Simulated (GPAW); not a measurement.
# Screening of a field by a 7-layer slab of Zr(0001)

How does a 7-layer slab of Zr(0001) screen a perpendicular field?

Calculated with GPAW 26.7.0; GPAW, PAW setups; slab in vacuum, relaxation, in the first sound run; inputs show where later runs differ.

## 1. Set-up

The cell holds 7 atoms: 7 Zr. Its edges and angles: a = 3.230 Å, b = 3.230 Å, c = 33.436 Å, α = 90.0°, β = 90.0°, γ = 60.0°. Vacuum lies along c.

## 2. Relaxing the atoms

Forces are removed first; all later runs use this geometry. The lowest 3 atoms are held at bulk positions and keep their forces.

Input file run.py:

```python
import json
import numpy as np
from ase import Atoms
from ase.constraints import FixAtoms
from ase.optimize import BFGS
from gpaw import GPAW, PW

slab = Atoms(
    ['Zr', 'Zr', 'Zr', 'Zr', 'Zr', 'Zr', 'Zr'],
    positions=[
        [0.00000, 0.00000, 9.00000],
        [3.23000, 1.86484, 11.57269],
        [0.00000, 0.00000, 14.14539],
        [3.23000, 1.86484, 16.71809],
        [0.00000, 0.00000, 19.29078],
        [3.23000, 1.86484, 21.86348],
        [0.00000, 0.00000, 24.43617]],
    cell=[[3.23, 0.0, 0.0], [1.615, 2.79726, 0.0], [0.0, 0.0, 33.43617]],
    pbc=[True, True, False])

slab.calc = GPAW(mode=PW(400), xc='PBE', kpts={'size': (11, 11, 1), 'gamma': True},
                 occupations={'name': 'fermi-dirac', 'width': 0.1}, nbands='160%',
                 convergence={'density': 1e-05}, maxiter=200,
                 poissonsolver={'dipolelayer': 'xy'},
                 symmetry={'tolerance': 1e-3, 'extra_ids': [1, 1, 1, 0, 0, 0, 0]}, txt='slab.txt')
result = {}
slab.set_constraint(FixAtoms([0, 1, 2]))
path = []
opt = BFGS(slab, maxstep=0.2)
opt.attach(lambda: path.append((slab.get_potential_energy(), slab.positions.tolist(), slab.get_forces().tolist())))
result['relaxed'] = bool(opt.run(fmax=0.03, steps=40))
result['path'] = path
energy = slab.get_potential_energy()
fermi = slab.calc.get_fermi_level()
v = slab.calc.get_electrostatic_potential().mean((0, 1)) - fermi
n = slab.calc.get_pseudo_density().mean((0, 1))
L = slab.cell[2, 2]
z = np.arange(len(v)) * L / len(v)
low, high = slab.positions[:, 2].min(), slab.positions[:, 2].max()
below, above = np.interp([low - 6.8, high + 6.8], z, v)
slopes = [np.interp(x, z, np.gradient(v, z)) for x in (low - 6.8, high + 6.8)]
eps = np.array([[slab.calc.get_eigenvalues(k, s) for k in range(len(slab.calc.get_ibz_k_points()))]
                for s in range(slab.calc.get_number_of_spins())]) - fermi
top, bottom = eps[eps < 0].max(), eps[eps > 0].min()
dipole = slab.get_dipole_moment()[2]
print(f'energy {energy:.4f} eV, Fermi level {fermi:.4f} eV, dipole {dipole:.5f} e A')
print(f'potential 6.8 A off the faces, from the Fermi level: lower {below:.4f} eV, upper {above:.4f} eV')
print(f'slope of the potential there: lower {slopes[0]:.5f}, upper {slopes[1]:.5f} eV/A')
print(f'nearest levels on the mesh: {top:.4f} and {bottom:.4f} eV')
print('magnetic moment', round(slab.get_magnetic_moment(), 3))
result.update(energy=energy, fermi=fermi, dipole=dipole, below=below, above=above, slopes=slopes, edges=[top, bottom],
              z=z.tolist(), v=v.tolist(), n=n.tolist(), positions=slab.positions.tolist(),
              forces=slab.get_forces(apply_constraint=False).tolist(), moments=slab.get_magnetic_moments().tolist())
json.dump(result, open('result.json', 'w'))
```

On the command line:

```
$ OMP_NUM_THREADS=1 OPENBLAS_NUM_THREADS=1 python run.py
```

Output:

```text
Step          Energy          fmax
BFGS:    0      -49.674144        0.574440
BFGS:    1      -49.681533        0.523875
BFGS:    2      -49.709121        0.279466
BFGS:    3      -49.714338        0.074417
BFGS:    4      -49.714737        0.070944
BFGS:    5      -49.714867        0.067286
BFGS:    6      -49.715194        0.046545
BFGS:    7      -49.715472        0.030257
BFGS:    8      -49.715591        0.026076
energy -49.5614 eV, Fermi level 3.2209 eV, dipole 0.00168 e A
potential 6.8 A off the faces, from the Fermi level: lower 4.1994 eV, upper 4.1682 eV
slope of the potential there: lower -0.00016, upper 0.00015 eV/A
nearest levels on the mesh: -0.0080 and 0.0032 eV
magnetic moment 0.0
```

Run time: 23 min. Hardware: 1 thread of Intel Xeon Platinum 8488C (Sapphire Rapids), shared host; peak memory 0.32 GiB.

Relaxation path:

```csv
step,energy less that of the first step (eV),largest force (eV/Å)
1,0.0000,0.5744
2,-0.0083,0.5239
3,-0.0472,0.2795
4,-0.0489,0.0744
5,-0.0500,0.0709
6,-0.0503,0.0673
7,-0.0509,0.0465
8,-0.0512,0.0303
9,-0.0511,0.0261
```

The atoms that moved most (Å):

```csv
atom,dx,dy,dz,length
Zr6,0.000,0.000,0.077,0.077
Zr7,0.000,0.000,-0.073,0.073
Zr5,0.000,0.000,0.012,0.012
Zr4,0.000,0.000,0.009,0.009
```

Final coordinates:

```
Zr
1.0
     3.23000    0.00000    0.00000
     1.61500    2.79726    0.00000
     0.00000    0.00000   33.43617
Zr
7
Direct
  0.00000 0.00000 0.26917
  0.66667 0.66667 0.34611
  0.00000 0.00000 0.42306
  0.66667 0.66667 0.50026
  0.00000 0.00000 0.57731
  0.66667 0.66667 0.65619
  0.00000 0.00000 0.72866
```

This step gave:

```yaml
dipole_along_the_normal: 0.001679 e·Å
levels_nearest_the_fermi_level_on_the_mesh: -0.007987, 0.003176 eV from the Fermi level
upper_work_function: 4.168 eV
lower_work_function: 4.199 eV
```

The electrostatic potential energy of an electron (without an applied field's), less the Fermi level, planar mean oscillates, so the rows of the table below give means over windows of 2.61 Å about each position, cut where the curve ends. Its maxima inside the range that stand out by 2 % of the span (Å: eV): 10.2: -0.130, 12.9: -0.299, 15.5: -0.312, 18.0: -0.350, 20.6: 0.00901, 23.2: -1.06. Its minima: 9.0: -22.4, 11.6: -22.3, 14.1: -22.1, 16.7: -22.3, 19.3: -22.2, 21.9: -22.3, 24.3: -22.4.

Table of electrostatic potential energy of an electron (without an applied field's), less the Fermi level, planar mean by z; means over each step:

```csv
z (Å),"electrostatic potential energy of an electron (without an applied field's), less the Fermi level, planar mean (eV)"
1.30,4.20
3.92,4.20
6.53,3.39
9.14,-9.32
11.75,-9.23
14.36,-9.22
16.97,-9.31
19.58,-9.17
22.19,-9.44
24.80,-8.80
27.41,3.92
30.02,4.17
32.63,4.17
```

The pseudo valence density, planar mean oscillates, so the rows of the table below give means over windows of 2.51 Å about each position, cut where the curve ends. Its maxima inside the range that stand out by 2 % of the span (Å: e/Å³): 9.0: 1.19, 11.5: 1.16, 14.2: 1.17, 16.7: 1.19, 19.2: 1.17, 21.9: 1.19, 24.5: 1.16. Its minima: 10.2: 0.175, 13.0: 0.176, 15.5: 0.171, 18.0: 0.172, 20.7: 0.163, 23.2: 0.203.

Pseudo valence density, planar mean against z; means over each step:

```csv
z (Å),"pseudo valence density, planar mean (e/Å³)"
3.76,5.3e-5
6.27,0.0105
8.79,0.500
11.29,0.524
13.80,0.524
16.31,0.522
18.82,0.521
21.33,0.514
23.84,0.540
26.35,0.0483
28.86,2.6e-4
31.37,0
```

The relaxation lowered the energy of the cell by 0.0511 eV (energies extrapolated to zero smearing; the optimiser's log prints free energies). The largest force left on a free atom is 0.026 eV/Å.

## 3. Plane waves, PBE

With the geometry fixed, the planar mean of the potential gives the vacuum level on each side.

This step: GPAW, PAW setups; slab in vacuum (GPAW 26.7.0).

run.py: that of step 2 with these lines changed.

```diff
@@ -3,4 +3,2 @@
 from ase import Atoms
-from ase.constraints import FixAtoms
-from ase.optimize import BFGS
 from gpaw import GPAW, PW
@@ -13,6 +11,6 @@
         [0.00000, 0.00000, 14.14539],
-        [3.23000, 1.86484, 16.71809],
-        [0.00000, 0.00000, 19.29078],
-        [3.23000, 1.86484, 21.86348],
-        [0.00000, 0.00000, 24.43617]],
+        [3.23000, 1.86484, 16.72664],
+        [0.00000, -0.00000, 19.30320],
+        [3.23000, 1.86484, 21.94043],
+        [0.00000, -0.00000, 24.36367]],
     cell=[[3.23, 0.0, 0.0], [1.615, 2.79726, 0.0], [0.0, 0.0, 33.43617]],
@@ -24,10 +22,4 @@
                  poissonsolver={'dipolelayer': 'xy'},
-                 symmetry={'tolerance': 1e-3, 'extra_ids': [1, 1, 1, 0, 0, 0, 0]}, txt='slab.txt')
+                 symmetry={'tolerance': 1e-3}, txt='slab.txt')
 result = {}
-slab.set_constraint(FixAtoms([0, 1, 2]))
-path = []
-opt = BFGS(slab, maxstep=0.2)
-opt.attach(lambda: path.append((slab.get_potential_energy(), slab.positions.tolist(), slab.get_forces().tolist())))
-result['relaxed'] = bool(opt.run(fmax=0.03, steps=40))
-result['path'] = path
 energy = slab.get_potential_energy()
```

Output:

```text
energy -49.5614 eV, Fermi level 3.2209 eV, dipole 0.00160 e A
potential 6.8 A off the faces, from the Fermi level: lower 4.1995 eV, upper 4.1678 eV
slope of the potential there: lower -0.00015, upper 0.00015 eV/A
nearest levels on the mesh: -0.0079 and 0.0031 eV
magnetic moment 0.0
```

It took 3.2 min on 1 thread; peak memory 0.31 GiB.

Numbers from this step:

```
dipole along the normal                    : 0.001600 e·Å
levels nearest the Fermi level on the mesh : -0.007941, 0.003136 eV from the Fermi level
```

The electrostatic potential energy of an electron (without an applied field's), less the Fermi level, planar mean oscillates, so the rows of the table below give means over windows of 2.61 Å about each position, cut where the curve ends. Its maxima inside the range that stand out by 2 % of the span (Å: eV): 10.2: -0.130, 12.9: -0.299, 15.5: -0.312, 18.0: -0.350, 20.6: 0.00890, 23.2: -1.06. Its minima: 9.0: -22.4, 11.6: -22.3, 14.1: -22.1, 16.7: -22.3, 19.3: -22.2, 21.9: -22.3, 24.3: -22.4.

Electrostatic potential energy of an electron (without an applied field's), less the Fermi level, planar mean against z; means over each step:

z (Å), electrostatic potential energy of an electron (without an applied field's), less the Fermi level, planar mean (eV) and a bar from the least value:
```
     1.30        4.2 ##############################
     3.92        4.2 ##############################
     6.53        3.4 ############################
     9.14       -9.3 
    11.75       -9.2 
    14.36       -9.2 
    16.97       -9.3 
    19.58       -9.2 #
    22.19       -9.4 
    24.80       -8.8 #
    27.41        3.9 #############################
    30.02        4.2 ##############################
    32.63        4.2 ##############################
```

The pseudo valence density, planar mean oscillates, so the rows of the table below give means over windows of 2.51 Å about each position, cut where the curve ends. Its maxima inside the range that stand out by 2 % of the span (Å: e/Å³): 9.0: 1.19, 11.5: 1.16, 14.2: 1.17, 16.7: 1.19, 19.2: 1.17, 21.9: 1.19, 24.5: 1.16. Its minima: 10.2: 0.175, 13.0: 0.176, 15.5: 0.171, 18.0: 0.172, 20.7: 0.163, 23.2: 0.203.

Table of pseudo valence density, planar mean by z; means over each step:

```csv
z (Å),"pseudo valence density, planar mean (e/Å³)"
3.76,5.3e-5
6.27,0.0105
8.79,0.500
11.29,0.524
13.80,0.524
16.31,0.522
18.82,0.521
21.33,0.514
23.84,0.540
26.35,0.0483
28.86,2.6e-4
31.37,0
```

Force by atom:

```csv
atom,x (eV/Å),y (eV/Å),z (eV/Å),size
Zr1,0.000,0.000,0.455,0.455
Zr2,0.000,0.000,-0.577,0.577
Zr3,0.000,0.000,0.094,0.094
Zr4,0.000,0.000,0.025,0.025
Zr5,0.000,0.000,-0.004,0.004
Zr6,0.000,0.000,-0.007,0.007
Zr7,0.000,0.000,0.017,0.017
```

The potential is flat to 1.5e-4 eV/Å where it is read, so the vacuum is wide enough.

## 4. In a field

A uniform field along the normal polarises the slab; the atoms stay fixed, so this is the electronic response alone.

run.py: that of step 3 with these lines changed.

```diff
@@ -4,2 +4,3 @@
 from gpaw import GPAW, PW
+from gpaw.external import ConstantElectricField
 
@@ -22,2 +23,3 @@
                  poissonsolver={'dipolelayer': 'xy'},
+                 external=ConstantElectricField(-0.2, [0, 0, 1]),
                  symmetry={'tolerance': 1e-3}, txt='slab.txt')
```

Output:

```text
energy -49.5811 eV, Fermi level 3.2233 eV, dipole -0.19989 e A
potential 6.8 A off the faces, from the Fermi level: lower 2.1763 eV, upper 6.1800 eV
slope of the potential there: lower -0.00021, upper 0.00029 eV/A
nearest levels on the mesh: -0.0031 and 0.0029 eV
magnetic moment 0.0
```

It took 11 min on 1 thread; peak memory 0.71 GiB.

This step gave:

| Quantity | Value |
| --- | --- |
| dipole along the normal | -0.1999 e·Å |
| levels nearest the Fermi level on the mesh | -0.003093, 0.002878 eV from the Fermi level |
| potential below the slab, the applied field's own ramp left out | 2.176 eV from the Fermi level |
| potential above the slab, the applied field's own ramp left out | 6.180 eV from the Fermi level |

The electrostatic potential energy of an electron (without an applied field's), less the Fermi level, planar mean oscillates, so the rows of the table below give means over windows of 2.61 Å about each position, cut where the curve ends. Its maxima inside the range that stand out by 2 % of the span (Å: eV): 10.3: -1.42, 12.9: -1.07, 15.5: -0.563, 18.0: -0.0996, 20.6: 0.781, 23.2: 0.232, 31.7: 6.18. Its minima: 9.0: -24.0, 11.6: -23.3, 14.1: -22.7, 16.7: -22.3, 19.3: -21.7, 21.9: -21.2, 24.3: -20.9.

Table of electrostatic potential energy of an electron (without an applied field's), less the Fermi level, planar mean by z; means over each step:

```csv
z (Å),"electrostatic potential energy of an electron (without an applied field's), less the Fermi level, planar mean (eV)"
1.30,2.32
3.92,2.18
6.53,1.43
9.14,-10.8
11.75,-10.2
14.36,-9.70
16.97,-9.26
19.58,-8.60
22.19,-8.34
24.80,-7.18
27.41,5.90
30.02,6.18
32.63,6.08
```

Force by atom:

```csv
atom,x (eV/Å),y (eV/Å),z (eV/Å),size
Zr1,0.000,0.000,0.453,0.453
Zr2,0.000,0.000,-0.578,0.578
Zr3,0.000,0.000,0.095,0.095
Zr4,0.000,0.000,0.025,0.025
Zr5,0.000,0.000,0.000,0.000
Zr6,0.000,0.000,-0.013,0.013
Zr7,0.000,0.000,0.024,0.024
```

The dipole is now -0.200 e Å, against 0.0016 in the run without a field.

## 5. In a field

run.py: that of step 4 with these lines changed.

```diff
@@ -23,3 +23,3 @@
                  poissonsolver={'dipolelayer': 'xy'},
-                 external=ConstantElectricField(-0.2, [0, 0, 1]),
+                 external=ConstantElectricField(-0.1, [0, 0, 1]),
                  symmetry={'tolerance': 1e-3}, txt='slab.txt')
```

Output:

```text
energy -49.5662 eV, Fermi level 3.2230 eV, dipole -0.09904 e A
potential 6.8 A off the faces, from the Fermi level: lower 3.1870 eV, upper 5.1707 eV
slope of the potential there: lower -0.00018, upper 0.00021 eV/A
nearest levels on the mesh: -0.0054 and 0.0028 eV
magnetic moment 0.0
```

The job ended after 9.7 min (1 thread; peak memory 0.7 GiB).

This step gave:

- dipole along the normal: -0.09904 e·Å
- levels nearest the Fermi level on the mesh: -0.005397, 0.002840 eV from the Fermi level
- potential below the slab, the applied field's own ramp left out: 3.187 eV from the Fermi level
- potential above the slab, the applied field's own ramp left out: 5.171 eV from the Fermi level

The electrostatic potential energy of an electron (without an applied field's), less the Fermi level, planar mean oscillates, so the rows of the table below give means over windows of 2.61 Å about each position, cut where the curve ends. Its maxima inside the range that stand out by 2 % of the span (Å: eV): 10.2: -0.777, 12.9: -0.685, 15.5: -0.437, 18.0: -0.225, 20.6: 0.394, 23.2: -0.417, 31.7: 5.17. Its minima: 9.0: -23.2, 11.6: -22.8, 14.1: -22.4, 16.7: -22.3, 19.3: -21.9, 21.9: -21.7, 24.3: -21.6.

Table of electrostatic potential energy of an electron (without an applied field's), less the Fermi level, planar mean by z; means over each step:

```csv
z (Å),"electrostatic potential energy of an electron (without an applied field's), less the Fermi level, planar mean (eV)"
1.30,3.26
3.92,3.18
6.53,2.41
9.14,-10.1
11.75,-9.73
14.36,-9.46
16.97,-9.28
19.58,-8.89
22.19,-8.89
24.80,-7.99
27.41,4.91
30.02,5.17
32.63,5.12
```

Force by atom:

```csv
atom,x (eV/Å),y (eV/Å),z (eV/Å),size
Zr1,0.000,0.000,0.449,0.449
Zr2,0.000,0.000,-0.579,0.579
Zr3,0.000,0.000,0.093,0.093
Zr4,0.000,0.000,0.022,0.022
Zr5,0.000,0.000,-0.004,0.004
Zr6,0.000,0.000,-0.010,0.010
Zr7,0.000,0.000,0.017,0.017
```

The dipole is now -0.0990 e Å, against 0.0016 in the run without a field.

## 6. In a field

run.py: that of step 5 with these lines changed.

```diff
@@ -23,3 +23,3 @@
                  poissonsolver={'dipolelayer': 'xy'},
-                 external=ConstantElectricField(-0.1, [0, 0, 1]),
+                 external=ConstantElectricField(-0.05, [0, 0, 1]),
                  symmetry={'tolerance': 1e-3}, txt='slab.txt')
```

Output:

```text
energy -49.5626 eV, Fermi level 3.2221 eV, dipole -0.04878 e A
potential 6.8 A off the faces, from the Fermi level: lower 3.6922 eV, upper 4.6692 eV
slope of the potential there: lower -0.00016, upper 0.00018 eV/A
nearest levels on the mesh: -0.0068 and 0.0031 eV
magnetic moment 0.0
```

Elapsed: 12 min, on 1 thread; peak memory 0.7 GiB.

The electrostatic potential energy of an electron (without an applied field's), less the Fermi level, planar mean oscillates, so the rows of the table below give means over windows of 2.61 Å about each position, cut where the curve ends. Its maxima inside the range that stand out by 2 % of the span (Å: eV): 10.2: -0.454, 12.9: -0.492, 15.5: -0.375, 18.0: -0.287, 20.6: 0.202, 23.2: -0.740. Its minima: 9.0: -22.8, 11.6: -22.5, 14.1: -22.3, 16.7: -22.3, 19.3: -22.1, 21.9: -22.0, 24.3: -22.0.

Table of electrostatic potential energy of an electron (without an applied field's), less the Fermi level, planar mean by z; means over each step:

```csv
z (Å),"electrostatic potential energy of an electron (without an applied field's), less the Fermi level, planar mean (eV)"
1.30,3.73
3.92,3.69
6.53,2.90
9.14,-9.70
11.75,-9.48
14.36,-9.34
16.97,-9.30
19.58,-9.03
22.19,-9.16
24.80,-8.40
27.41,4.41
30.02,4.67
32.63,4.65
```

## 7. In a field

run.py: that of step 6 with these lines changed.

```diff
@@ -23,3 +23,3 @@
                  poissonsolver={'dipolelayer': 'xy'},
-                 external=ConstantElectricField(-0.05, [0, 0, 1]),
+                 external=ConstantElectricField(0.05, [0, 0, 1]),
                  symmetry={'tolerance': 1e-3}, txt='slab.txt')
```

Output:

```text
energy -49.5628 eV, Fermi level 3.2193 eV, dipole 0.05195 e A
potential 6.8 A off the faces, from the Fermi level: lower 4.7080 eV, upper 3.6675 eV
slope of the potential there: lower -0.00014, upper 0.00011 eV/A
nearest levels on the mesh: -0.0091 and 0.0032 eV
magnetic moment 0.0
```

Elapsed: 11 min, on 1 thread; peak memory 0.7 GiB.

The electrostatic potential energy of an electron (without an applied field's), less the Fermi level, planar mean oscillates, so the rows of the table below give means over windows of 2.61 Å about each position, cut where the curve ends. Its maxima inside the range that stand out by 2 % of the span (Å: eV): 10.2: 0.195, 12.9: -0.106, 15.5: -0.250, 18.0: -0.412, 20.6: -0.184, 23.2: -1.39. Its minima: 9.0: -22.0, 11.6: -22.0, 14.1: -22.0, 16.7: -22.3, 19.3: -22.3, 21.9: -22.5, 24.3: -22.8.

Table of electrostatic potential energy of an electron (without an applied field's), less the Fermi level, planar mean by z; means over each step:

```csv
z (Å),"electrostatic potential energy of an electron (without an applied field's), less the Fermi level, planar mean (eV)"
1.30,4.67
3.92,4.70
6.53,3.88
9.14,-8.94
11.75,-8.98
14.36,-9.11
16.97,-9.32
19.58,-9.31
22.19,-9.71
24.80,-9.21
27.41,3.43
30.02,3.67
32.63,3.69
```

## 8. Field on

run.py: that of step 7 with these lines changed.

```diff
@@ -23,3 +23,3 @@
                  poissonsolver={'dipolelayer': 'xy'},
-                 external=ConstantElectricField(0.05, [0, 0, 1]),
+                 external=ConstantElectricField(0.1, [0, 0, 1]),
                  symmetry={'tolerance': 1e-3}, txt='slab.txt')
```

Output:

```text
energy -49.5667 eV, Fermi level 3.2174 eV, dipole 0.10233 e A
potential 6.8 A off the faces, from the Fermi level: lower 5.2175 eV, upper 3.1679 eV
slope of the potential there: lower -0.00013, upper 0.00008 eV/A
nearest levels on the mesh: -0.0101 and 0.0032 eV
magnetic moment 0.0
```

Wall time 11 min (1 thread); peak memory 0.71 GiB.

The electrostatic potential energy of an electron (without an applied field's), less the Fermi level, planar mean oscillates, so the rows of the table below give means over windows of 2.61 Å about each position, cut where the curve ends. Its maxima inside the range that stand out by 2 % of the span (Å: eV): 1.8: 5.22, 10.2: 0.519, 12.9: 0.0872, 15.5: -0.187, 18.0: -0.475, 20.6: -0.377, 23.2: -1.71. Its minima: 9.0: -21.7, 11.6: -21.7, 14.1: -21.9, 16.7: -22.3, 19.3: -22.5, 21.9: -22.8, 24.3: -23.1.

Table of electrostatic potential energy of an electron (without an applied field's), less the Fermi level, planar mean by z; means over each step:

```csv
z (Å),"electrostatic potential energy of an electron (without an applied field's), less the Fermi level, planar mean (eV)"
1.30,5.14
3.92,5.21
6.53,4.37
9.14,-8.56
11.75,-8.73
14.36,-8.99
16.97,-9.33
19.58,-9.46
22.19,-9.98
24.80,-9.61
27.41,2.93
30.02,3.17
32.63,3.22
```

The dipole is now 0.102 e Å, against 0.0016 in the run without a field.

(Part 1 of 2 ends here.)

[Logs are printed without paths, hosts, clocks, repeated set-up lines and the standing remarks that a program may print on its own settings, such as how far it seeks lower states.]

[Hosts, paths, dates, database ids (printed as entryN), source tags and the programs' standing remarks are cut or masked in the printed files.]
